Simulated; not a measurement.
**The stack of 2H-WS2 under Nb2CCl2 MXene, upper layer turned by 180° under a gate**

How does the stack of 2H-WS2 under Nb2CCl2 MXene, upper layer turned by 180° take up charge from its gate?

Program: an electronic-structure code. Level of theory: plane-wave DFT, PBE-D3(BJ), built-in PAW, in the first sound run; inputs show where later runs differ. Results are calculated unless marked as measured.

## (1) The structure

The cell holds 8 atoms: 2 S, 1 W, 2 Cl, 2 Nb and 1 C. Cell: a = 3.165 Å, b = 3.165 Å, c = 55.830 Å, α = 90.0°, β = 90.0°, γ = 120.0°. Regions: layer 1: 2H-WS2, 3 atoms (2 S and 1 W); layer 2: Nb2CCl2 MXene, 5 atoms (2 Cl, 2 Nb and 1 C). Vacuum lies along c.

## (2) Relaxing the slab

The starting cell is a guess, so the in-plane lattice and the atoms are relaxed first, with the slab cut off from its images along the normal.

input.yaml

```yaml
crystal:
  lattice:
    - [3.165288, 0.0, 0.0]
    - [-1.582644, 2.7412198183, 0.0]
    - [0.0, 0.0, 55.8302527963]
  atoms:
    - { symbol: S, position: [0.3333333333, 0.6666666667, 0.3886781613] }
    - { symbol: W, position: [0.0, 0.0, 0.4198048359] }
    - { symbol: S, position: [0.3333333333, 0.6666666667, 0.4509315106] }
    - { symbol: Cl, position: [0.0, 0.0, 0.5055613904] }
    - { symbol: Nb, position: [0.6666666667, 0.3333333333, 0.5361753111] }
    - { symbol: C, position: [0.3333333333, 0.6666666667, 0.5584416146] }
    - { symbol: Nb, position: [0.0, 0.0, 0.580707918] }
    - { symbol: Cl, position: [0.6666666667, 0.3333333333, 0.6113218387] }
  periodic: [true, true, false]
kpoints:
  mp_grid: { grid: [12, 12, 1] }
hamiltonian:
  xc: pbe
  dispersion: d3bj
scf:
  occupations: { method: fermi_dirac, width: 0.05 }
  convergence: { dr2_threshold: 1.0e-09 }
relax:
  f_tol: 0.004
  max_steps: 90
  cell: {}
output:
  write_potential: true
  write_density: true
  volumetric_format: npy
```

The run is started by

```bash
> dft run input.yaml --threads 4 --pin off --max-ram 12288MiB --backend cpu --events-out ev --progress --plain --runs-dir out
```

Numbers of over 12 decimals in the logs are rounded to 6 here.

Log:

```text
Warning: relax.cell: scf.convergence.dr2_threshold = 1e-9 eV is looser than the 1.59008979605e-10 eV advised for a relaxation that steers and ends on the stress (1e-10 eV for each atom of the cell: 8, times the square of relax.cell.stress_2d_tol = 0.05 N/m over 22.4 Å (the atoms' height at the walk's start and 5 Å past either face), 2.229e-2 GPa, over a crystal's default 0.05). What an SCF threshold leaves in a stress goes as its square root, and in the free energy as the threshold itself, and one threshold admits the most on a small cell: [figures from the program's tests cut] Set scf.convergence.dr2_threshold to 1.59008979605e-10 eV or tighter. [rest of the remark cut]
Engine: dft, aarch64-unknown-linux-gnu
Pseudopotentials: kind: paw
Pseudopotential: S, paw, valence charge 6, recommended cutoff 420 eV (normal), S.paw
Pseudopotential: W, paw, valence charge 14, recommended cutoff 420 eV (normal), W.paw
Pseudopotential: Cl, paw, valence charge 7, recommended cutoff 420 eV (normal), Cl.paw
Pseudopotential: Nb, paw, valence charge 13, recommended cutoff 420 eV (normal), Nb.paw
Pseudopotential: C, paw, valence charge 4, recommended cutoff 420 eV (normal), C.paw
Functional definition: PBE
  parameter kappa = 0.804
  parameter beta = 0.066725
  exchange = pbe_x(kappa = kappa, mu = beta*pi^2/3)
  correlation = pbe_c(beta = beta)
Crystal: 8 atoms, lattice volume = 484.425 Å³
Basis set: ecut = 420 eV, 9355 PW (Γ), exchange–correlation on 48×48×750 points (8 copies of the dense FFT grid, shifted against one another)
Bands: 43, of which v1, the nominal top of the filled ones, is band 35 counted from 1 (34 counted from 0)
Symmetry: 6 space group operations
Space group: P3m1 (ITA 156), of the structure as read, at distance tolerance 7.9e-5 Å
k-points: 19 of 144 (time reversal used)
Non-local potential: S, projectors of the file, l = 0: 2, l = 1: 2, l = 2: 2
Non-local potential: W, projectors of the file, l = 0: 3, l = 1: 2, l = 2: 2, l = 3: 1
Non-local potential: Cl, projectors of the file, l = 0: 2, l = 1: 2, l = 2: 2
Non-local potential: Nb, projectors of the file, l = 0: 3, l = 1: 2, l = 2: 2, l = 3: 1
Non-local potential: C, projectors of the file, l = 0: 2, l = 1: 2, l = 2: 1
PAW form: soft (Blöchl's): semilocal exchange-correlation on the pseudo side does not see the compensation charge
PAW one-centre angular grid: S, 110 points (default); XC on 64 Gauss nodes
PAW one-centre angular grid: W, 590 points (default); XC on 64 Gauss nodes
PAW one-centre angular grid: Cl, 110 points (default); XC on 64 Gauss nodes
PAW one-centre angular grid: Nb, 590 points (default); XC on 64 Gauss nodes
PAW one-centre angular grid: C, 110 points (default); XC on 64 Gauss nodes
Initial density: superposition of atomic densities (neutral atoms: chi_scale 0, normalization atom), corrected by the library's trained network
Initial wavefunctions: pseudopotential atomic-orbital guess
Functional: x = pbe(κ = 0.804, μ = 0.219515), c = pbe(β = 0.066725)
SCF iter   1: F=—  HF=-23712.720674 eV  |F-HF|=—  |Δ(HF+E_count)|=         —  Δρ=4.09e-3  dr2=6.67e-1  ethr=1.77e-3  ⟨swp⟩=13.2  Hψ=5725  notcnv=0
preconditioner: auto → LDOS  [metal: Δε(μ)=0.143 eV  Ē_g=8.293 eV  σ=0.050 eV  W_gap=0.48  n_scr=34 (ndim 8)  ℏωp=11.4 eV  f_vac=0.713  D(μ)=2.73/eV (n_scr^D=16)  β→1.0]
SCF iter   2: F=—  HF=-23712.915270 eV  |F-HF|=—  |Δ(HF+E_count)|=   1.95e-1  Δρ=9.03e-3  dr2=2.74e1  ethr=9.53e-4  ⟨swp⟩=4.2  Hψ=1738  notcnv=0  defer=13  recentre
SCF iter   3: F=—  HF=-23712.690917 eV  |F-HF|=—  |Δ(HF+E_count)|=   2.24e-1  Δρ=3.03e-3  dr2=3.69e-1  ethr=9.53e-4  ⟨swp⟩=3.9  Hψ=1452  notcnv=0  defer=5
SCF iter   4: F=—  HF=-23712.678093 eV  |F-HF|=—  |Δ(HF+E_count)|=   1.28e-2  Δρ=2.11e-3  dr2=3.31e-1  ethr=5.28e-4  ⟨swp⟩=1.9  Hψ=1055  notcnv=0  defer=11
SCF iter   5: F=—  HF=-23712.661464 eV  |F-HF|=—  |Δ(HF+E_count)|=   1.66e-2  Δρ=1.18e-3  dr2=1.41e-1  ethr=4.72e-4  ⟨swp⟩=3.1  Hψ=1168  notcnv=0  defer=11
SCF iter   6: F=—  HF=-23712.657266 eV  |F-HF|=—  |Δ(HF+E_count)|=   4.20e-3  Δρ=7.60e-4  dr2=1.15e-1  ethr=2.01e-4  ⟨swp⟩=2.4  Hψ=1150  notcnv=0  defer=10
SCF iter   7: F=—  HF=-23712.654231 eV  |F-HF|=—  |Δ(HF+E_count)|=   3.03e-3  Δρ=5.99e-4  dr2=7.97e-2  ethr=1.65e-4  ⟨swp⟩=1.3  Hψ=874  notcnv=0  defer=10
SCF iter   8: F=—  HF=-23712.650564 eV  |F-HF|=—  |Δ(HF+E_count)|=   3.67e-3  Δρ=4.29e-4  dr2=3.32e-2  ethr=1.14e-4  ⟨swp⟩=1.9  Hψ=959  notcnv=0  defer=9
SCF iter   9: F=—  HF=-23712.649666 eV  |F-HF|=—  |Δ(HF+E_count)|=   8.98e-4  Δρ=2.75e-4  dr2=1.91e-2  ethr=4.75e-5  ⟨swp⟩=1.6  Hψ=945  notcnv=0  defer=8
SCF iter  10: F=—  HF=-23712.648828 eV  |F-HF|=—  |Δ(HF+E_count)|=   8.38e-4  Δρ=1.91e-4  dr2=4.57e-3  ethr=2.72e-5  ⟨swp⟩=2.6  Hψ=1144  notcnv=0  defer=10
SCF iter  11: F=—  HF=-23712.648759 eV  |F-HF|=—  |Δ(HF+E_count)|=   6.92e-5  Δρ=8.16e-5  dr2=4.05e-4  ethr=6.52e-6  ⟨swp⟩=2.1  Hψ=1037  notcnv=0  defer=10
SCF iter  12: F=—  HF=-23712.648785 eV  |F-HF|=—  |Δ(HF+E_count)|=   2.59e-5  Δρ=5.52e-5  dr2=9.04e-5  ethr=5.78e-7  ⟨swp⟩=3.1  Hψ=1411  notcnv=0  defer=10
SCF iter  13: F=—  HF=-23712.648809 eV  |F-HF|=—  |Δ(HF+E_count)|=   2.35e-5  Δρ=2.61e-5  dr2=5.31e-5  ethr=1.29e-7  ⟨swp⟩=2.8  Hψ=1184  notcnv=0  defer=10
SCF iter  14: F=—  HF=-23712.648805 eV  |F-HF|=—  |Δ(HF+E_count)|=   3.60e-6  Δρ=1.09e-5  dr2=1.32e-5  ethr=7.58e-8  ⟨swp⟩=1.8  Hψ=994  notcnv=0  defer=12
SCF iter  15: F=—  HF=-23712.648801 eV  |F-HF|=—  |Δ(HF+E_count)|=   3.58e-6  Δρ=1.05e-5  dr2=2.18e-6  ethr=1.89e-8  ⟨swp⟩=2.9  Hψ=1252  notcnv=0  defer=12
SCF iter  16: F=—  HF=-23712.648466 eV  |F-HF|=—  |Δ(HF+E_count)|=   3.36e-4  Δρ=4.75e-6  dr2=3.20e-7  ethr=3.11e-9  ⟨swp⟩=2.9  Hψ=1285  notcnv=0  defer=12
SCF iter  17: F=—  HF=-23712.648466 eV  |F-HF|=—  |Δ(HF+E_count)|=   1.79e-8  Δρ=4.63e-6  dr2=4.45e-7  ethr=4.57e-10  ⟨swp⟩=3.2  Hψ=1739  notcnv=0  defer=12
SCF iter  18: F=—  HF=-23712.648466 eV  |F-HF|=—  |Δ(HF+E_count)|=   3.43e-8  Δρ=2.11e-6  dr2=8.84e-8  ethr=4.57e-10  ⟨swp⟩=2.4  Hψ=1127  notcnv=0  defer=12
SCF iter  19: F=—  HF=-23712.648466 eV  |F-HF|=—  |Δ(HF+E_count)|=   4.15e-9  Δρ=3.43e-7  dr2=2.15e-9  ethr=1.26e-10  ⟨swp⟩=2.9  Hψ=1464  notcnv=0  defer=12
SCF iter  20: F=-23712.648466 eV  HF=-23712.648466 eV  |F-HF|=8.73e-11  |Δ(HF+E_count)|=   1.50e-9  Δρ=1.32e-7  dr2=8.78e-11  ethr=1.43e-12  ⟨swp⟩=13.9  Hψ=7656  notcnv=0
SCF 1 converged in 20 iterations: F = -23712.648466 eV  dr2 = 8.78e-11
  greatest PAW one-centre occupation: 1.000 electrons in one spin orbital (limit 2), on the W atom at site 1 (counted from 0), in its partial waves of l = 0
[...]
SCF iter  13: F=-23713.736214 eV  HF=-23713.736214 eV  |F-HF|=2.21e-9  |Δ(HF+E_count)|=   3.97e-9  Δρ=2.15e-7  dr2=8.24e-10  ethr=1.43e-12  ⟨swp⟩=10.5  Hψ=6641  notcnv=0
SCF 3 converged in 13 iterations: F = -23713.736214 eV  dr2 = 8.24e-10
relax step   3: F+E_penalty+E_count = -23713.73621372 eV  Δ(F+E_penalty+E_count) = -7.644e-2 eV  max|allowed force component| = 1.941e-1 eV/Å  Δτ_max = 0.1920 Å  P = -1.112 N/m  Ω = 508.651 Å³  energy of the carried Pulay correction = -2.281e-3 eV  fix = [c, alpha, beta]  reactions: c -0.000 N/m  (13 SCF iters, accepted)
[...]
relax step   4: F+E_penalty+E_count = -23713.73859288 eV  Δ(F+E_penalty+E_count) = -2.379e-3 eV  max|allowed force component| = 2.080e-2 eV/Å  Δτ_max = 0.0440 Å  P = -0.108 N/m  Ω = 506.739 Å³  energy of the carried Pulay correction = -2.105e-3 eV  fix = [c, alpha, beta]  reactions: c -0.000 N/m  (13 SCF iters, accepted)
[...]
relax step   5: F+E_penalty+E_count = -23713.73872865 eV  Δ(F+E_penalty+E_count) = -1.358e-4 eV  max|allowed force component| = 1.115e-2 eV/Å  Δτ_max = 0.0044 Å  P = -0.042 N/m  Ω = 506.538 Å³  energy of the carried Pulay correction = -2.086e-3 eV  fix = [c, alpha, beta]  reactions: c -0.000 N/m  (9 SCF iters, accepted)
[...]
relax step   6: F+E_penalty+E_count = -23713.73883383 eV  Δ(F+E_penalty+E_count) = -1.052e-4 eV  max|allowed force component| = 9.543e-3 eV/Å  Δτ_max = 0.0112 Å  P = -0.003 N/m  Ω = 506.429 Å³  energy of the carried Pulay correction = -2.076e-3 eV  fix = [c, alpha, beta]  reactions: c -0.000 N/m  (10 SCF iters, accepted)
[...]
relax step   7: F+E_penalty+E_count = -23713.73884194 eV  Δ(F+E_penalty+E_count) = -8.109e-6 eV  max|allowed force component| = 2.353e-3 eV/Å  Δτ_max = 0.0007 Å  P = +0.002 N/m  Ω = 506.387 Å³  energy of the carried Pulay correction = -2.073e-3 eV  fix = [c, alpha, beta]  reactions: c +0.000 N/m  (8 SCF iters, accepted)
Initial wavefunctions: pseudopotential atomic-orbital guess (no wavefunctions were taken with the density)
iter 1 solved again at ethr=1.33e-7 eV; its pass at ethr=3.10e-3 eV (dr2=9.28e-5 eV) is discarded
SCF iter   1: F=—  HF=-23713.741260 eV  |F-HF|=—  |Δ(HF+E_count)|=         —  Δρ=6.74e-5  dr2=2.78e-6  ethr=1.33e-7  ⟨swp⟩=7.0  Hψ=10018  notcnv=0
preconditioner: auto → LDOS  [metal: Δε(μ)=0.113 eV  Ē_g=8.487 eV  σ=0.050 eV  W_gap=0.42  n_scr=34 (ndim 8)  ℏωp=11.2 eV  f_vac=0.723  D(μ)=1.13/eV (n_scr^D=10)  β→1.0]
SCF iter   2: F=—  HF=-23713.741426 eV  |F-HF|=—  |Δ(HF+E_count)|=   1.66e-4  Δρ=1.98e-5  dr2=2.74e-6  ethr=3.98e-9  ⟨swp⟩=3.7  Hψ=1964  notcnv=0
SCF iter   3: F=—  HF=-23713.741417 eV  |F-HF|=—  |Δ(HF+E_count)|=   8.98e-6  Δρ=9.90e-6  dr2=8.06e-7  ethr=3.92e-9  ⟨swp⟩=2.7  Hψ=1317  notcnv=0
SCF iter   4: F=—  HF=-23713.741424 eV  |F-HF|=—  |Δ(HF+E_count)|=   6.76e-6  Δρ=3.80e-6  dr2=3.47e-7  ethr=1.15e-9  ⟨swp⟩=2.9  Hψ=1495  notcnv=0
SCF iter   5: F=—  HF=-23713.741425 eV  |F-HF|=—  |Δ(HF+E_count)|=   8.86e-7  Δρ=1.12e-6  dr2=5.71e-9  ethr=4.95e-10  ⟨swp⟩=2.8  Hψ=1299  notcnv=0
SCF iter   6: F=—  HF=-23713.741425 eV  |F-HF|=—  |Δ(HF+E_count)|=   6.49e-7  Δρ=4.03e-7  dr2=1.03e-9  ethr=1.43e-12  ⟨swp⟩=15.5  Hψ=9279  notcnv=0
SCF iter   7: F=-23713.741425 eV  HF=-23713.741425 eV  |F-HF|=1.04e-8  |Δ(HF+E_count)|=   1.07e-7  Δρ=1.97e-7  dr2=2.79e-10  ethr=1.43e-12  ⟨swp⟩=12.0  Hψ=6128  notcnv=0
SCF 8 converged in 7 iterations: F = -23713.741425 eV  dr2 = 2.79e-10
relax step   8: F+E_penalty+E_count = -23713.74142544 eV  Δ(F+E_penalty+E_count) = -2.584e-3 eV  max|allowed force component| = 2.749e-3 eV/Å  Δτ_max = 0.0000 Å  P = +0.038 N/m  Ω = 506.387 Å³  fix = [c, alpha, beta]  reactions: c +0.000 N/m  stress off target by 3.80e-2 N/m on what of the cell is left free  SCF on the basis re-selected at this cell (its energy is not comparable with the rows above)  (7 SCF iters)
basis re-selected at this cell: Δ(F+E_penalty+E_count) = -2.584e-3 eV, ΔP = +0.036 N/m vs the last step (what re-selecting the basis moved, of the pressure what is left beyond the Pulay correction that the steps carried, after the strain that the cell walked since its last selection, with what the two solves' SCF thresholds leave and, on support functions, any second-order correction that the steps lacked; it is no m [...]
WARN: The output density's exchange-correlation potential varies sharply where the density is thin. Do not read a vacuum level from v_tot or v_xc, or from such a field of the output density. On a cell that repeats whose density bears no net charge and no dipole along the vacuum's axis use v_es (v_loc + v_h of the components); under efield.dipole_correction with no amplitude use v_es + v_field, which holds any externa [...]
SCF converged after 7 iterations
Free energy (F): -23713.741425 eV
Harris-Foulkes:  -23713.741425 eV  (|F-HF|=1.04e-8)
Internal energy: -23713.732448 eV  (E = F + TS)
E sigma→0 (E₀):  -23713.736937 eV
Entropy (-TS):   -0.008977 eV (-1.122 meV/atom)
Fermi energy:    -4.215922 eV
--- Per-component energies (eV) ---
  E_band       = -1611.081827
  E_kinetic    = 1871.502280
  E_local      = -463098.161205  (includes V_loc(G=0)·N_el)
  E_nonlocal   = 379.343161
  E_hartree    = 230366.743490
  E_xc         = -1078.164409
  E_vxc        = -1148.252018  (∫ρ·V_xc dr)
  E_paw        = -17326.708417  (= ΣΔE_a)
  E_vpaw       = -349.000258  (= ΣTr[D̂ρ^β])
  E_aug_tail   = 0.000139  (compensation charges beyond the density's cutoff)
  E_ewald      = 225174.623138
  E_disp       = -2.910625  (pairwise vdW)
  E_smearing   = -0.008977  (= −TS)
  E_closure    = 0.000000  (closes the sum)
  Σ components = -23713.741425   (vs F -23713.741425, Δ=0.00e0)
--- Forces (eV/Å), atoms counted from 1 ---
  atom   1  S      0.00000000    -0.00000000     0.00058327
  atom   2  W      0.00000000     0.00000000    -0.00048915
  atom   3  S      0.00000000    -0.00000000     0.00001413
  atom   4  Cl    -0.00000000    -0.00000000    -0.00012716
  atom   5  Nb     0.00000000     0.00000000     0.00203118
  atom   6  C      0.00000000     0.00000000    -0.00005640
  atom   7  Nb    -0.00000000    -0.00000000    -0.00274924
  atom   8  Cl     0.00000000     0.00000000     0.00079426
  max |Σ_I F_I| component: 8.90e-7 eV/Å
--- 2D stress c σ (N/m, compression-positive) ---
        0.037957       0.000000      -0.000000
        0.000000       0.037957      -0.000000
       -0.000000      -0.000000       0.000000
  P = ½ c Tr σ = 0.0380 N/m
--- Band table (eV; the first three rows and the last of 19) ---
  k-point 0: bands = [... 31 lower, -7.3180, -5.8179, -5.8179, -5.4617, -4.9309, -3.3043, -3.3043, -2.9244, ... 4 higher]
  k-point 1: bands = [... 31 lower, -7.0203, -5.9344, -5.6308, -5.5592, -4.8701, -3.4945, -3.2836, -3.0105, ... 4 higher]
  k-point 2: bands = [... 31 lower, -6.9684, -6.3906, -5.9028, -5.1902, -4.7119, -3.6928, -3.2024, -3.1829, ... 4 higher]
  k-point 18: bands = [... 31 lower, -7.9210, -5.7144, -5.1059, -4.6579, -4.6561, -4.1073, -2.7473, -2.3613, ... 4 higher]
  the weakly bound empty levels are not read free of the cell's end (no_gap_told)
--- Relaxed structure (7 steps of the walk, 7 accepted, 1 SCFs on fresh bases) ---
  F+E_penalty+E_count = -23713.74142544 eV   max|allowed force component| = 2.749e-3 eV/Å   (the final SCF, on the basis selected at the relaxed cell)
  cell:  # Å, volume = 506.3867 Å³
    - [3.236242, 0.0, 0]
    - [-1.618121, 2.802668, 0]
    - [0, 0, 55.8302527963]
  atoms:
    - { symbol: S, position: [0.333333, 0.666667, 0.394993] }
    - { symbol: W, position: [-8.919980788624094e-18, -3.238150488543912e-17, 0.422741] }
    - { symbol: S, position: [0.333333, 0.666667, 0.450440] }
    - { symbol: Cl, position: [-2.1904273698159226e-17, -3.238150488544066e-17, 0.504519] }
    - { symbol: Nb, position: [0.666667, 0.333333, 0.536920] }
    - { symbol: C, position: [0.333333, 0.666667, 0.556677] }
    - { symbol: Nb, position: [-3.2692312311685865e-17, -3.238150488544141e-17, 0.576361] }
    - { symbol: Cl, position: [0.666667, 0.333333, 0.608972] }
```

The job ended after 2.5 min (4 threads of Arm Neoverse V1, shared host; peak memory 1.1 GiB).

The steps of the relaxation:

```csv
step,energy less that of the first step (eV),largest force component (eV/Å),volume (Å³)
1,0.0000,3.7149,484.43
2,-1.0113,0.7913,492.01
3,-1.0877,0.1941,508.65
4,-1.0901,0.0208,506.74
5,-1.0903,0.0111,506.54
6,-1.0904,0.0095,506.43
7,-1.0904,0.0024,506.39
8*,-1.0930,0.0027,506.39
```

Relaxation steps marked * repeat the geometry before them on a plane-wave basis chosen anew for their cell, so energy and pressure can jump there.

Forces are held to the 6 operations that the run works with; a distortion that breaks them can't arise in this run.

```csv
cell as run,before,after,change
a (Å),3.165,3.236,+2.2 %
b (Å),3.165,3.236,+2.2 %
```

The atoms that moved most (Å, along periodic axes as changes of fractional coordinates times the final cell, across vacuum about the mean position):

```csv
atom,dx,dy,dz,length
S1,0.000,0.000,0.353,0.353
Nb7,0.000,0.000,-0.243,0.243
W2,0.000,0.000,0.164,0.164
Cl8,0.000,0.000,-0.131,0.131
C6,0.000,0.000,-0.099,0.099
Cl4,0.000,0.000,-0.058,0.058
Nb5,0.000,0.000,0.042,0.042
S3,0.000,0.000,-0.027,0.027
```

Numbers from this step:

```yaml
energy_at_zero_smearing: -23713.7369 eV
```

The lattice constant a goes from 3.165 to 3.236 Å.

(Part 1 of 3 ends here.)

[Logs are printed without paths, hosts, clocks, repeated set-up lines and the standing remarks that a program may print on its own settings, such as how far it seeks lower states.]

[Hosts, paths, dates, database ids (printed as entryN), source tags and the programs' standing remarks are cut or masked in the printed files.]

[Maps of the electrostatic potential energy from the program leave out the sawtooth potential of an applied field or a dipole correction, so their vacuum need not be flat; planar profiles and work functions include it.]
